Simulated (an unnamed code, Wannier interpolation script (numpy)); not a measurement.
## Is honeycomb sheet of InSb topological?

Aim: the topological invariants of the filled bands of honeycomb sheet of InSb with spin–orbit coupling.

Program: the unnamed code. Level of theory: PBE, plane waves, spinors with spin–orbit coupling. Results are calculated unless marked as measured.

This is a report of a sequence of runs, with most program output left out.

**1. The starting structure**

The cell holds 2 atoms: 1 In and 1 Sb. Cell: a = 4.755 Å, b = 4.755 Å, c = 13.600 Å, α = 90.0°, β = 90.0°, γ = 120.0°. own sheet built from covalent radii, 13 A of vacuum; start for a relaxation. Vacuum lies along c.

Coordinates:

```cif
data_structure
_symmetry_space_group_name_H-M 'P 1'
_symmetry_Int_Tables_number 1
_cell_length_a 4.7548
_cell_length_b 4.7548
_cell_length_c 13.6000
_cell_angle_alpha 90.000
_cell_angle_beta 90.000
_cell_angle_gamma 120.000
_cell_volume 266.28
loop_
_atom_site_label
_atom_site_type_symbol
_atom_site_fract_x
_atom_site_fract_y
_atom_site_fract_z
_atom_site_occupancy
In1 In 0.33333 0.66667 0.52206 1
Sb2 Sb 0.66667 0.33333 0.47794 1
```

 

**2. Coarse relaxation**

The built sheet is only a guess, so atoms and in-plane cell are relaxed first, cheaply: no spin–orbit coupling and a coarse mesh. The height of the cell is held.

Contents of input.yaml:

```yaml
crystal:
  lattice:
    - [4.754819, 0.0, 0.0]
    - [-2.377409, 4.117794, 0.0]
    - [0.0, 0.0, 13.6]
  atoms:
    - { symbol: In, position: [0.33333333, 0.66666667, 0.52205882] }
    - { symbol: Sb, position: [0.66666667, 0.33333333, 0.47794118] }
kpoints:
  mp_grid: { grid: [4, 4, 1] }
scf:
  occupations: { method: fermi_dirac, width: 0.05 }
  max_iter: 100
hamiltonian:
  xc: pbe
relax:
  adjacent_minimum: "off"
  f_tol: 0.05
  max_steps: 40
  cell: { fix: [c, alpha, beta] }
```

Launch:

```sh
> dft run input.yaml --threads 4 --pin off --max-ram 10240MiB --backend cpu --events-out ev --progress --plain --runs-dir out
```

Wall time 30 s (4 threads of Intel Xeon at 2.50GHz (Skylake/Cascade Lake), shared host); peak memory 0.49 GiB.

The steps of the relaxation:

| step | energy less that of the first step (eV) | largest force component (eV/Å) | pressure (GPa) | volume (Å³) |
| --- | --- | --- | --- | --- |
| 1 | 0.0000 | 0.2832 | -0.11 | 266.28 |
| 2 | -0.0068 | 0.3806 | -0.26 | 258.91 |
| 3 | -0.0321 | 0.0389 | -0.04 | 260.06 |
| 4 | -0.0330 | 0.0035 | -0.02 | 258.89 |
| 5* | -0.0326 | 0.0036 | -0.02 | 258.89 |

Relaxation steps marked * repeat the geometry before them on a plane-wave basis chosen anew for their cell, so energy and pressure can jump there.

Forces are held to the 6 operations that the run works with; a distortion that breaks them can't arise in this run.

```
cell as run  before  after  change
      a (Å)   4.755  4.688  -1.4 %
      b (Å)   4.755  4.688  -1.4 %
```

The atoms that moved most (Å, along periodic axes as changes of fractional coordinates times the final cell, across vacuum about the mean position):

| atom | dx | dy | dz | length |
| --- | --- | --- | --- | --- |
| In1 | 0.000 | 0.000 | 0.087 | 0.087 |
| Sb2 | 0.000 | 0.000 | -0.087 | 0.087 |

Final coordinates:

```xyz
2
Lattice="4.6884 0.0000 0.0000 -2.3442 4.0603 0.0000 0.0000 0.0000 13.6000" Properties=species:S:1:pos:R:3
In    0.0000    2.7068    7.1867
Sb    2.3442    1.3534    6.4133
```

**3. Relaxation**

A finer mesh and a tighter force limit carry the relaxation on; a new start also renews the basis for the changed cell.

Contents of input.yaml:

```yaml
crystal:
  lattice:
    - [4.6883856674, -2.846e-07, 0.0]
    - [-2.3441925872, 4.060261233, 0.0]
    - [0.0, 0.0, 13.6]
  atoms:
    - { symbol: In, position: [0.3333333333, 0.6666666667, 0.5284322746] }
    - { symbol: Sb, position: [0.6666666667, 0.3333333333, 0.4715677254] }
kpoints:
  mp_grid: { grid: [6, 6, 1] }
scf:
  occupations: { method: fermi_dirac, width: 0.05 }
  max_iter: 100
hamiltonian:
  xc: pbe
relax:
  adjacent_minimum: "off"
  f_tol: 0.01
  max_steps: 60
  cell: { fix: [c, alpha, beta] }
```

Run time: 35 s. Hardware: 4 threads; peak memory 0.52 GiB; 28 s of CPU time.

Relaxation path:

| step | energy less that of the first step (eV) | largest force component (eV/Å) | pressure (GPa) | volume (Å³) |
| --- | --- | --- | --- | --- |
| 1 | 0.0000 | 0.0299 | -0.07 | 258.89 |
| 2 | -0.0004 | 0.0205 | 0.00 | 257.95 |
| 3 | -0.0006 | 0.0022 | 0.00 | 257.69 |
| 4* | -0.0005 | 0.0023 | 0.00 | 257.69 |

Relaxation steps marked * repeat the geometry before them on a plane-wave basis chosen anew for their cell, so energy and pressure can jump there.

The run keeps the 6 symmetry operations that it works with, so distortions that break them were not tested.

```
cell as run  before  after  change
      a (Å)   4.688  4.678  -0.2 %
      b (Å)   4.688  4.678  -0.2 %
```

The relaxed structure:

```cif
data_structure
_symmetry_space_group_name_H-M 'P 1'
_symmetry_Int_Tables_number 1
_cell_length_a 4.6775
_cell_length_b 4.6775
_cell_length_c 13.6000
_cell_angle_alpha 90.000
_cell_angle_beta 90.000
_cell_angle_gamma 120.000
_cell_volume 257.69
loop_
_atom_site_label
_atom_site_type_symbol
_atom_site_fract_x
_atom_site_fract_y
_atom_site_fract_z
_atom_site_occupancy
In1 In 0.33333 0.66667 0.52814 1
Sb2 Sb 0.66667 0.33333 0.47186 1
```

**4. SCF on spinors, the unnamed code**

Spin–orbit coupling can change the order of the bands, so the run uses two-component states.

Contents of input.yaml:

```yaml
crystal:
  lattice:
    - [4.6775263882, -2.84e-07, 0.0]
    - [-2.3387629482, 4.050856821, 0.0]
    - [0.0, 0.0, 13.6]
  atoms:
    - { symbol: In, position: [0.3333333333, 0.6666666667, 0.5281442825] }
    - { symbol: Sb, position: [0.6666666667, 0.3333333333, 0.4718557175] }
kpoints:
  mp_grid: { grid: [5, 5, 1] }
  band_path:
    path:
      - [0.0, 0.0, 0.0]
      - [0.5, 0.0, 0.0]
      - [0.3333333333, 0.3333333333, 0.0]
      - [0.0, 0.0, 0.0]
    npoints: 15
scf:
  occupations: { method: fermi_dirac, width: 0.05 }
  n_extra_bands: 10
  max_iter: 120
hamiltonian:
  xc: pbe
magnetization:
  noncollinear: true
  spin_orbit: true
output:
  write_bands: true
  eigenvalues: true
checkpoint:
  write: ck
```

Run time: 49 s. Hardware: 4 threads; peak memory 1.1 GiB.

Read from the output:

| Item | Value |
| --- | --- |
| Fermi energy | -1.245 eV |
| gap, the smaller of mesh and path | 0.471 eV |

The run, held to time reversal, converged; its Fermi energy lies at -1.24 eV on this program's zero.

**5. Topological invariants**

The run restarts from the converged density, follows the filled states over planes of the zone, and reads parities where the symmetry of the state allows it.

input.yaml, the sections that differ from step 4:

```yaml
kpoints:
  mp_grid: { grid: [5, 5, 1] }
checkpoint:
  read: ck
output:
  topological_invariants: true
# crystal, scf, hamiltonian, magnetization: as in step 4
```

Elapsed: 44 s, on 4 threads; peak memory 1.1 GiB; 70 s of CPU time.

Planes of the zone:

```csv
normal,place,result
b3,centre,ν = 0
```

The Z₂ index is 0: no edge states are protected by time reversal.

**6. Summary of results**

| Property | Result |
| --- | --- |
| direct gap between filled and empty bands | open |
| Z₂ index of the sheet | 0 |

The Z₂ index is 0: no edge states are protected by time reversal.

[Logs and program files are shortened in this print: banners, set-up blocks, solver, clock and traceback lines can be left out without a mark of their own.]

[Logs are printed without paths, hosts, clocks, repeated set-up lines and the standing remarks that a program may print on its own settings, such as how far it seeks lower states.]

[Hosts, paths, dates, database ids (printed as entryN), source tags and the programs' standing remarks are cut or masked in the printed files.]

[Where a cell is said to come from a database of computed structures, the database is the Materials Project.]

[Lattice constants of own cells that a recipe calls measured were typed without a cited source.]
